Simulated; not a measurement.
# Simulated STM of NH3 on Mg(0001), top site, part 3 of 4

What would an STM show on NH3 on Mg(0001), top site at several biases?

Plane-wave DFT, PBE-D3(BJ), built-in PAW (the session's first sound run).

So far, work function, upper face (eV): step 2 (relaxation) 2.98.

## Step 3: Band densities for the images (continued)

Level of this step: plane-wave DFT, PBE-D3(BJ), built-in PAW; Tersoff-Hamann images.

Band density in the ca plane at fractional y = 1.000, with atoms of Mg and N within 0.2 Å of it.

Ten steps, logarithmic in the rise over the least value, from '0' (0.00 × 1e-2 Å⁻³) to '9' (2.87 × 1e-2 Å⁻³), each cell a mean:
```
67567888887776566324797421110000000000000000
66677888887776666543355322110000000000000000
77677777777766677764312222110000000000000000
77667777777766777766433322110000000000000000
77667777777766777776544322100000000000000000
76667777887776677777654321100000000000000000
65567788888776566777654321100000000000000000
77567888888876686777654321000000000000000000
66567888888876676777654321000000000000000000
65677788888876667777653221000000000000000000
76677777777777777776643211000000000000000000
77677777777777777776543211000000000000000000
77677777777777777776543211000000000000000000
76677777788777667776653211000000000000000000
65567888888876566777654221000000000000000000
77567888888876686777654321000000000000000000
66567888888876676777654321100000000000000000
65667788888776667777654321100000000000000000
77667777777776677776654322100000000000000000
77667777777766777776543322110000000000000000
77667777777766777765433332110000000000000000
76677788877766666653223332110000000000000000
66577888887776555433676422110000000000000000
77567888888776577314897421110000000000000000
```
Columns run along c (16.0 Å, from fractional 0.34 to 0.99 of the cell), rows up along a (9.6 Å). Atoms in or near the plane, at fractional coordinates: Mg at (0.35, 0.00), Mg at (0.35, 0.33), Mg at (0.35, 0.67), Mg at (0.56, 0.00), Mg at (0.56, 0.34), Mg at (0.56, 0.66), N at (0.65, 0.00).

Band density in the ca plane at fractional y = 1.000, with atoms of Mg and N within 0.2 Å of it.

Ten steps, logarithmic in the rise over the least value, from '0' (0.000 Å⁻³) to '9' (0.072 Å⁻³), each cell a mean:
```
77677888888776666324796422110000000000000000
76677888887777766543454322110000000000000000
87777788777777777764212222100000000000000000
87777777777777788765432221100000000000000000
87777777777777788776543221100000000000000000
77777788887777777776543221000000000000000000
66677788888776666776543211000000000000000000
77667888888876786776543211000000000000000000
77667888888876676776543211000000000000000000
66677788888877667776543210000000000000000000
77777777777777777776543210000000000000000000
87777777777777788776543210000000000000000000
77777777777777788776543210000000000000000000
77777788888777777776543210000000000000000000
66677888888876666776543211000000000000000000
77667888888876787676543211000000000000000000
77667888888876676776543211000000000000000000
66677788888777667776543221000000000000000000
77777777777777778776543221100000000000000000
87777777777777788776543221100000000000000000
87777777777777787765322322100000000000000000
77777888887777777653223322110000000000000000
66677888887777665433676422110000000000000000
88667888888776677414896422110000000000000000
```
Columns run along c (16.0 Å, from fractional 0.34 to 0.99 of the cell), rows up along a (9.6 Å). Atoms in or near the plane, at fractional coordinates: Mg at (0.35, 0.00), Mg at (0.35, 0.33), Mg at (0.35, 0.67), Mg at (0.56, 0.00), Mg at (0.56, 0.34), Mg at (0.56, 0.66), N at (0.65, 0.00).

By hand: a state at energy E under a flat barrier decays with κ = 0.512 √(barrier in eV) Å⁻¹. For the window at +0.05 V the mean barrier is 3.01 − (+0.03) = 2.99 eV, so κ = 0.89 Å⁻¹ for states at the zone centre; the fit gives 1.01 Å⁻¹. It is larger, as for states with momentum along the surface, which decay faster.

Over the biases and setpoints the corrugation runs from 0.83 to 1.7 Å.

## Step 4: Another functional: hamiltonian.xc = "lda"

This step: plane-wave DFT, LDA, built-in PAW; Tersoff-Hamann images, but for the change named below.

The geometry is kept and the functional is LDA; other changes against the main runs: but for the change named below files and no dispersion term, which doesn't act on the electrons.

Contents of input.yaml:

```yaml
crystal:
  lattice:
    - [9.63, 0.0, 0.0]
    - [4.815, 8.3398246384, 0.0]
    - [0.0, 0.0, 24.5013378067]
  atoms:
    - { symbol: Mg, position: [0.0, 0.0, 0.3469198322] }
    - { symbol: Mg, position: [0.0, 0.33333333, 0.3469198322] }
    - { symbol: Mg, position: [0.0, 0.66666667, 0.3469198322] }
    - { symbol: Mg, position: [0.33333333, 0.0, 0.3469198322] }
    - { symbol: Mg, position: [0.3333333333, 0.3333333333, 0.3469198322] }
    - { symbol: Mg, position: [0.33333333, 0.66666667, 0.3469198322] }
    - { symbol: Mg, position: [0.66666667, 0.0, 0.3469198322] }
    - { symbol: Mg, position: [0.66666667, 0.33333333, 0.3469198322] }
    - { symbol: Mg, position: [0.6666666667, 0.6666666667, 0.3469198322] }
    - { symbol: Mg, position: [0.2229216562, 0.2229566965, 0.4513475206] }
    - { symbol: Mg, position: [0.2229566965, 0.5541216473, 0.4513475206] }
    - { symbol: Mg, position: [0.2197845212, 0.890110598, 0.4530986651] }
    - { symbol: Mg, position: [0.5541216473, 0.2229216562, 0.4513475206] }
    - { symbol: Mg, position: [0.555881358, 0.5559356331, 0.4513581025] }
    - { symbol: Mg, position: [0.5559356331, 0.8881830089, 0.4513581025] }
    - { symbol: Mg, position: [0.8901048807, 0.2197845212, 0.4530986651] }
    - { symbol: Mg, position: [0.8881830089, 0.555881358, 0.4513581025] }
    - { symbol: Mg, position: [0.890110598, 0.8901048807, 0.4530986651] }
    - { symbol: Mg, position: [0.0, 0.0, 0.563357119] }
    - { symbol: Mg, position: [-4.33536e-05, 0.3358479478, 0.5555120246] }
    - { symbol: Mg, position: [-4.14407e-05, 0.6641033014, 0.5554683838] }
    - { symbol: Mg, position: [0.3359381393, -4.14407e-05, 0.5554683838] }
    - { symbol: Mg, position: [0.3333333333, 0.3333333333, 0.5574901313] }
    - { symbol: Mg, position: [0.3358479478, 0.6641954058, 0.5555120246] }
    - { symbol: Mg, position: [0.6641954058, -4.33536e-05, 0.5555120246] }
    - { symbol: Mg, position: [0.6641033014, 0.3359381393, 0.5554683838] }
    - { symbol: Mg, position: [0.6666666667, 0.6666666667, 0.5569294352] }
    - { symbol: "N", position: [0.0, 0.0, 0.6542770813] }
    - { symbol: H, position: [0.0511228078, 0.8856858127, 0.6694596199] }
    - { symbol: H, position: [0.0631913795, 0.0511228078, 0.6694596199] }
    - { symbol: H, position: [0.8856858127, 0.0631913795, 0.6694596199] }
kpoints:
  mp_grid: { grid: [6, 6, 1] }
hamiltonian:
  xc: lda
scf:
  occupations: { method: fermi_dirac, width: 0.05 }
  convergence: { dr2_threshold: 1.0e-09 }
  n_extra_bands: 55
efield:
  axis: 3
  dipole_correction: true
  ramp_position: 0.97
  ramp_width: 0.06
output:
  band_densities: [{ e_range: [-0.4, 0] }, { e_range: [0, 0.4] }]
  write_potential: true
  write_density: true
  volumetric_format: npy
basis:
  ecutwfc: "600 eV"
```

Command:

```
$ dft run input.yaml --threads 4 --pin off --max-ram 12288MiB --backend cpu --events-out ev --progress --plain --runs-dir out
```

Numbers of over 12 decimals in the logs are rounded to 6 here.

Output:

```text
[...]
Crystal: 31 atoms, lattice volume = 1967.764 Å³
Basis set: ecut = 600 eV, 65695 PW (Γ)
Bands: 194, of which v1, the nominal top of the filled ones, is band 139 counted from 1 (138 counted from 0)
Symmetry: 3 space group operations
[...]
k-points: 8 of 36 (time reversal used)
[...]
SCF iter   1: F=—  HF=-51758.900060 eV  |F-HF|=—  |Δ(HF+E_count)|=         —  Δρ=3.72e-3  dr2=4.62e-1  ethr=1.77e-3  p=0.241 e·Å  D=2.21e-2 V/Å  ΔV_dip=-0.54 eV  dr2_dipole=7.49e-2  V_vac-E_F(+/−)=3.51/4.05 eV  ⟨swp⟩=10.0  Hψ=7651  notcnv=0  defer=111
[...]
SCF iter   9: F=-51758.773564 eV  HF=-51758.773564 eV  |F-HF|=1.09e-10  |Δ(HF+E_count)|=   1.78e-9  Δρ=5.52e-8  dr2=1.12e-10  ethr=1.00e-12  p=0.350 e·Å  D=3.22e-2 V/Å  ΔV_dip=-0.79 eV  dr2_dipole=7.09e-12  V_vac-E_F(+/−)=3.14/3.93 eV  ⟨swp⟩=18.8  Hψ=8029  notcnv=0
SCF 1 converged in 9 iterations: F = -51758.773564 eV  dr2 = 1.12e-10
[...]
SCF converged after 9 iterations
[...]
Free energy (F): -51758.773564 eV
[...]
Internal energy: -51758.635418 eV  (E = F + TS)
E sigma→0 (E₀):  -51758.704491 eV
Entropy (-TS):   -0.138146 eV (-4.456 meV/atom)
Fermi energy:    -0.559307 eV
Dipole field:    D = 0.032186 V/Å  (p = 0.350012 e·Å, saw-weighted, corrected)
Work function:   Φ+ = 3.1383 eV   Φ− = 3.9269 eV
[...]
--- Band table (eV; the first three rows and the last of 8) ---
  k-point 0: bands = [... 135 lower, -0.8091, -0.7108, -0.7108, -0.6385, -0.6385, 0.1128, 0.1128, 0.4403, ... 51 higher]
  k-point 1: bands = [... 135 lower, -0.7900, -0.6774, -0.6658, -0.4898, -0.4743, 0.0675, 0.1899, 0.2849, ... 51 higher]
  k-point 2: bands = [... 135 lower, -1.1003, -0.6619, -0.6225, -0.5394, -0.5270, -0.4185, 0.1559, 0.2090, ... 51 higher]
  k-point 7: bands = [... 135 lower, -1.0476, -0.8222, -0.8218, -0.7941, -0.6923, -0.6832, -0.5975, -0.5131, ... 51 higher]
--- Band densities, each state counted as filled ---
  window                                       electrons  max residual (eV)  cut levels
  e_range: [-0.4, 0]                            6.166667             3.0e-6           0
  e_range: [0, 0.4]                             4.333333             2.5e-5           0
```

Run time: 3.2 min. Hardware: 4 threads of Arm Neoverse V1, shared host; peak memory 11 GiB; 12 min of CPU time.

This step gave:

```
energy at zero smearing        : -51758.7045 eV
work function, upper face      : 3.138 eV
work function, lower face      : 3.927 eV
dipole along the normal        : 0.3500 e·Å
decay constant at -0.4 V       : 0.9917 Å⁻¹
decay constant at +0.4 V       : 0.9734 Å⁻¹
step between the vacuum levels : -0.7886 eV
```

Tip height over the top atom over a1 and a2. Constant current at the density 1.959e-05 e/Å^3, sample bias -0.4 V.

Values in Å, 12 rows by 16 columns, each cell a mean:
```
3.02 3.00 2.92 2.79 2.63 2.48 2.34 2.25 2.22 2.24 2.32 2.44 2.59 2.76 2.90 2.99
2.92 2.94 2.90 2.79 2.65 2.51 2.37 2.27 2.21 2.19 2.23 2.31 2.43 2.58 2.73 2.85
2.74 2.80 2.80 2.73 2.62 2.50 2.37 2.27 2.20 2.17 2.17 2.21 2.29 2.40 2.53 2.65
2.53 2.60 2.63 2.61 2.54 2.45 2.35 2.26 2.20 2.16 2.14 2.16 2.19 2.26 2.35 2.44
2.34 2.39 2.43 2.44 2.41 2.37 2.31 2.25 2.20 2.17 2.15 2.15 2.16 2.19 2.23 2.28
2.24 2.26 2.29 2.30 2.30 2.28 2.26 2.23 2.21 2.20 2.19 2.19 2.19 2.20 2.21 2.22
2.24 2.23 2.22 2.21 2.21 2.21 2.21 2.22 2.24 2.25 2.27 2.28 2.29 2.28 2.27 2.26
2.35 2.30 2.25 2.21 2.18 2.18 2.19 2.22 2.26 2.32 2.37 2.41 2.43 2.43 2.42 2.39
2.54 2.47 2.38 2.29 2.22 2.19 2.19 2.22 2.28 2.37 2.47 2.55 2.61 2.63 2.63 2.60
2.76 2.67 2.56 2.43 2.32 2.24 2.20 2.22 2.28 2.38 2.51 2.63 2.74 2.80 2.82 2.81
2.94 2.86 2.75 2.59 2.44 2.33 2.24 2.22 2.26 2.35 2.49 2.63 2.78 2.89 2.95 2.96
3.03 2.97 2.88 2.72 2.56 2.42 2.30 2.24 2.23 2.29 2.41 2.55 2.72 2.87 2.97 3.03
```
Columns: a1 from 0 to 0.975; rows upwards: a2 from 0 to 0.975.

Tip height over the top atom over a1 and a2. Constant current at the density 1.271e-05 e/Å^3, sample bias +0.4 V.

Ten even steps from '0' (2.10 Å) to '9' (3.13 Å):
```
999987654221000001234578899
999987654321000001123567899
999987654321000000123456788
888887654321100000012345678
788877654321100000001234567
677776654321100000000123456
566666554321100000000012344
445555543321100000000001223
334444433221000000000000112
223333332211000000000000011
112222222111000000000000001
011111211110000000000000000
000111111100000000000000000
000000000000000000000000000
000000000000000000111111000
100000000000000011111111111
111000000000000111222222221
221100000000001122233333332
332211000000001122334444443
443321100000001123445555555
654432110000001223455666666
766543211000001123456677777
877654321100001123456778888
887765432100000123456788999
998876432110000122456788999
999876543210000012345788999
999887643211000011245678999
```
Columns: a1 from 0 to 0.975; rows upwards: a2 from 0 to 0.975.

The work function comes to 3.14 eV, +0.13 eV from the first level.

## Step 5: Another functional: hamiltonian.xc = "rpbe"

This step: plane-wave DFT, RPBE, built-in PAW; Tersoff-Hamann images, but for the change named below.

The geometry is kept and the functional is RPBE; other changes against the main runs: but for the change named below files and no dispersion term, which doesn't act on the electrons.

input.yaml: that of step 4 with these lines changed.

```diff
@@ -40,3 +40,3 @@
 hamiltonian:
-  xc: lda
+  xc: rpbe
 scf:
```

Output:

```text
[...]
Crystal: 31 atoms, lattice volume = 1967.764 Å³
Basis set: ecut = 600 eV, 65695 PW (Γ)
Bands: 194, of which v1, the nominal top of the filled ones, is band 139 counted from 1 (138 counted from 0)
Symmetry: 3 space group operations
[...]
k-points: 8 of 36 (time reversal used)
[...]
SCF iter   1: F=—  HF=-52448.674600 eV  |F-HF|=—  |Δ(HF+E_count)|=         —  Δρ=1.82e-3  dr2=3.09e-1  ethr=1.77e-3  p=0.241 e·Å  D=2.21e-2 V/Å  ΔV_dip=-0.54 eV  dr2_dipole=5.74e-2  V_vac-E_F(+/−)=3.24/3.79 eV  ⟨swp⟩=9.6  Hψ=7518  notcnv=0  defer=115
[...]
SCF iter   9: F=-52448.647111 eV  HF=-52448.647111 eV  |F-HF|=8.00e-11  |Δ(HF+E_count)|=   2.37e-9  Δρ=6.41e-8  dr2=1.67e-10  ethr=1.00e-12  p=0.349 e·Å  D=3.21e-2 V/Å  ΔV_dip=-0.79 eV  dr2_dipole=2.09e-12  V_vac-E_F(+/−)=2.95/3.74 eV  ⟨swp⟩=18.6  Hψ=7788  notcnv=0
SCF 1 converged in 9 iterations: F = -52448.647111 eV  dr2 = 1.67e-10
[...]
SCF converged after 9 iterations
[...]
Free energy (F): -52448.647111 eV
[...]
Internal energy: -52448.510643 eV  (E = F + TS)
E sigma→0 (E₀):  -52448.578877 eV
Entropy (-TS):   -0.136468 eV (-4.402 meV/atom)
Fermi energy:    -0.344180 eV
Dipole field:    D = 0.032133 V/Å  (p = 0.349427 e·Å, saw-weighted, corrected)
Work function:   Φ+ = 2.9544 eV   Φ− = 3.7417 eV
[...]
--- Band table (eV; the first three rows and the last of 8) ---
  k-point 0: bands = [... 135 lower, -0.5703, -0.5431, -0.5431, -0.3815, -0.3815, 0.3108, 0.3108, 0.6205, ... 51 higher]
  k-point 1: bands = [... 135 lower, -0.5752, -0.4579, -0.4442, -0.2798, -0.2666, 0.2695, 0.4623, 0.4960, ... 51 higher]
  k-point 2: bands = [... 135 lower, -0.9031, -0.4471, -0.4103, -0.3263, -0.3123, -0.2183, 0.4016, 0.4150, ... 51 higher]
  k-point 7: bands = [... 135 lower, -0.8631, -0.5888, -0.5885, -0.5711, -0.4968, -0.4880, -0.3642, -0.2149, ... 51 higher]
--- Band densities, each state counted as filled ---
  window                                       electrons  max residual (eV)  cut levels
  e_range: [-0.4, 0]                            5.500000             2.8e-6           0
  e_range: [0, 0.4]                             4.333333             3.4e-5           0
```

Elapsed: 3.3 min, on 4 threads; peak memory 11 GiB; 12 min of CPU time.

This step gave:

| Item | Value |
| --- | --- |
| energy at zero smearing | -52448.5789 eV |
| work function, upper face | 2.954 eV |
| work function, lower face | 3.742 eV |
| dipole along the normal | 0.3494 e·Å |
| decay constant at -0.4 V | 0.9612 Å⁻¹ |
| decay constant at +0.4 V | 0.9424 Å⁻¹ |
| step between the vacuum levels | -0.7873 eV |

Tip height over the top atom over a1 and a2. Constant current at the density 1.648e-05 e/Å^3, sample bias -0.4 V.

Ten even steps from '_' (2.06 Å) to '@' (3.12 Å):
```
@@@@@@@@%%##**++==--::....____....::::--++**##%%%%@@@@
@@@@@@@@%%##**++==--::....______....::--==++**##%%@@@@
@@@@@@@@%%####++==--::::..________....::--==++**##%%@@
%%%%%%%%%%##****==----::....________....::--==++**##%%
##%%%%%%%%##**++==----::....__________....::--==++**##
**##########**++==----::....____________..::::--==++**
++**********++++==--::::....______________....::--==++
==++++++++++++====--::::....________________....::--==
--==============----::....____________________....::--
::----------------::::....______________________....::
..::::::------::::::......________________________....
......::::::::::::........__________________________..
__........................____________________________
________............______________............________
..__________________________..........................
......______________________........::::::::::::::....
::......__________________......::::::::::----::::::::
--::::....________________......::::------------------
==----::....______________....::::----================
++====--::::..____________....::::--====++++++**++++++
**++++==--::::..__________....::----==++**************
##****++==--::::..________....::--====++**############
%%####**++==--::....______....::::--==++**##%%%%%%%%%%
@@%%%%##**++==--::....______....::--==++**##%%%%@@@@@@
@@@@%%%%##**++==--::....____....::--==++**##%%%%@@@@@@
@@@@@@%%##**++==--::......__....::::--++**##%%%%@@@@@@
@@@@@@@@%%##**++==--::....____....::--==++**##%%@@@@@@
```
Columns: a1 from 0 to 0.975; rows upwards: a2 from 0 to 0.975.

Tip height over the top atom over a1 and a2. Constant current at the density 1.458e-05 e/Å^3, sample bias +0.4 V.

Ten even steps from '_' (2.08 Å) to '@' (3.16 Å):
```
@@@@@@@@%%##**++==::....__________..::--==**##%%%%@@@@
@@@@@@@@%%##**++==--::..__________....::--++**##%%@@@@
@@@@@@@@%%##**++==--::..____________..::--==++**##%%%%
%%%%%%%%%%##**++==--::....____________..::--==++**##%%
##%%%%%%####**++==--::....______________..::--==++**##
**########****++==--::....________________..::--==++**
++**********++++==--::....__________________..::--====
====++++++++++==----::....____________________..::::--
----==========----::::..________________________....::
::::------------::::....__________________________....
....::::::::::::::......______________________________
____..................________________________________
________............__________________________________
______________________________________________________
______________________________________........________
________________________________......................
......________________________......::::::::::::::::..
::::....____________________......::::--------------::
----::::....________________....::::----============--
====----::....______________....::--====++++++++++++++
**++====--::....____________....::--==++++************
##****++==--::....__________....::--==++**############
%%####**++==--::..__________....::--==++**##%%%%%%%%%%
@@%%%%##**++==--::..__________..::--==++**##%%%%@@@@@@
@@@@%%%%##**++--::....________....::==++**##%%%%@@@@@@
@@@@@@%%##**++==--::..__________..::--==**##%%%%@@@@@@
@@@@@@@@%%##**++--::....________....::==++**##%%@@@@@@
```
Columns: a1 from 0 to 0.975; rows upwards: a2 from 0 to 0.975.

The work function comes to 2.95 eV, -0.06 eV from the first level.

(Part 3 of 4 ends here.)

[Logs are printed without paths, hosts, clocks, repeated set-up lines and the standing remarks that a program may print on its own settings, such as how far it seeks lower states.]

[Hosts, paths, dates, database ids (printed as entryN), source tags and the programs' standing remarks are cut or masked in the printed files.]
